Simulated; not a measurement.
Entries from a set of simulations; values are calculated unless marked as measured.

**The stack of 1T-ZrS2 under 1T-SnS2, shifted by a third of the diagonal between two gates**

The cell holds 6 atoms: 4 S, 1 Zr and 1 Sn. Its edges and angles: a = 3.655 Å, b = 3.655 Å, c = 46.839 Å, α = 90.0°, β = 90.0°, γ = 120.0°. Regions: layer 1: 1T-ZrS2, 3 atoms (2 S and 1 Zr); layer 2: 1T-SnS2, 3 atoms (2 S and 1 Sn). Vacuum lies along c.

```xyz
6
Lattice="3.6555 0.0000 0.0000 -1.8277 3.1657 0.0000 0.0000 0.0000 46.8394" Properties=species:S:1:pos:R:3
S     1.8277    1.0552   19.0000
Zr    0.0000    0.0000   20.4540
S     0.0000    2.1105   21.9065
S     0.0000    0.0000   24.8686
Sn    0.0000    2.1105   26.3534
S     1.8277    1.0552   27.8394
```

```yaml
method: plane-wave DFT, PBE-D3(BJ), built-in PAW (and 1 further level or step)
program: unnamed code
settings_of_one_run: cutoff 420 eV, 24×24×1 k-mesh, smearing width 0.02585 eV, 2 layers, stack of 1T-ZrS2 under 1T-SnS2, shifted by a third of the diagonal, gates two, opposite, displacement field 0, distance from the layer to a gate 5 Å
cost: 8 runs, 25 min in all on 4 threads of Arm Neoverse N1, shared host (the runs of this entry)
notes: Spin-orbit coupling is left out, which matters for the bands of elements this heavy.
gap_with_uncharged_gates: 1.06 eV
electrostatic_distance_between_the_gates: 9.27 Å
geometric_distance_between_the_gates: 18.8 Å
gap_at_4p34_v_nm: 0.908 eV
```

The gap goes from 1.06 to 0.91 eV at 4.3 V/nm. The layers screen the field: the voltage is that of a vacuum gap 9.6 Å narrower than the real distance.

[Logs are printed without paths, hosts, clocks, repeated set-up lines and the standing remarks that a program may print on its own settings, such as how far it seeks lower states.]

[Hosts, paths, dates, database ids (printed as entryN), source tags and the programs' standing remarks are cut or masked in the printed files.]

[Maps of the electrostatic potential energy from the program leave out the sawtooth potential of an applied field or a dipole correction, so their vacuum need not be flat; planar profiles and work functions include it.]
